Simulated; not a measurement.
## SrHfO3 (model cell, started as cubic perovskite with Hf in the octahedra), mode at q = (0.25, -0.5, -0.5) of 169.7i cm⁻¹, pattern of space group no. 140: energy from the parent against largest atomic shift, fitted and tested on a withheld row

System: SrHfO3 (model cell, started as cubic perovskite with Hf in the octahedra), mode at q = (0.25, -0.5, -0.5) of 169.7i cm⁻¹, pattern of space group no. 140, 4 Sr, 4 Hf and 12 O in the cell. Cell as run: a = 5.807, b = 5.807, c = 9.182 Å, angles 71.6, 71.6, 90.0°, 20 atoms. From the study “SrHfO3 (model cell, started as cubic perovskite with Hf in the octahedra): a soft mode frozen in”.

Method: DFT PBEsol, scalar-relativistic, plane waves, PAW; PAW set soft_1. Settings shared by all rows: cutoff 420 eV. Each path keeps the symmetry of its pattern, so a lower phase may lie along a pattern not tried. Spin-orbit coupling is left out, which can matter for the heavy elements here. The starting cell was built on a prototype and not taken from a measurement, so the phase need not exist.

Computed values, one withheld:

```tsv
largest atomic shift (Å)	energy from the parent (meV/atom)
0	0.00
0.04	-0.54
0.08	-2.12
0.14	-6.22
0.22	?
0.32	-23.59
0.45	-27.42
0.6	-0.55
```

Choose a law, fit it, and give the withheld energy from the parent (largest atomic shift = 0.22 Å).

**Law.** Measured from the parent, where it is zero, the energy is expanded in even powers of the amplitude, as for a mode whose two signs are alike. In symbols, E = c2 u² + c4 u⁴ + c6 u⁶, with energy from the parent in meV/atom.

**Fit.** Least squares on 6 rows gives c2 = -336.13, c4 = 1071.1 and c6 = -393.481.

```tsv
largest atomic shift (Å)	computed	fit	computed − fit
0.04	-0.54	-0.535	-0.005
0.08	-2.12	-2.107	-0.013
0.14	-6.22	-6.180	-0.040
0.32	-23.59	-23.611	0.021
0.45	-27.42	-27.412	-0.008
0.6	-0.55	-0.550	0.000
```

The quadratic term is negative, so the parent is unstable along this mode; the fit's minimum lies at u = 0.417 Å, 28.1 meV/atom down.

**Prediction.** At largest atomic shift = 0.22 Å the law predicts -13.804 meV/atom. The computed value is -13.84 meV/atom, 0.036 below the prediction (0.3 % of it). The row lies between fitted rows, so this is an interpolation. The miss is 1.8 times the rms residual of the fit, 0.020.

Wall times in the study that this comes from, which may hold more runs than are used here (PBEsol, SrHfO3, cutoff 420 eV), all on 8 threads of Intel Xeon at 2.70GHz, shared host:

| run | atoms | k-mesh | q-mesh | runs | wall time |
| --- | --- | --- | --- | --- | --- |
| SCF | 5 | 4×4×4 | – | 1 | 1.3 s |
| cell relaxation | 5 | 6×6×6 | – | 1 | 4.7 s |
| cell relaxation | 5 | 8×8×8 | – | 1 | 4.8 s |
| DFPT phonons | 5 | 8×8×8 | – | 1 | 58 s |
| DFPT phonons | 5 | 8×8×8 | 4×4×4 | 1 | 11 min |
| SCF | 10 | 6×6×6 | – | 24 | 3 to 9 s each |
| cell relaxation | 10 | 6×6×6 | – | 6 | 8.9 to 56 s each |
| DFPT phonons | 10 | 6×6×6 | – | 3 | 4.9 to 9.1 min each |
| SCF | 20 | 4×4×4 | – | 8 | 6.9 to 9.7 s each |

[Logs are printed without paths, hosts, clocks, repeated set-up lines and the standing remarks that a program may print on its own settings, such as how far it seeks lower states.]

[Hosts, paths, dates, database ids (printed as entryN), source tags and the programs' standing remarks are cut or masked in the printed files.]
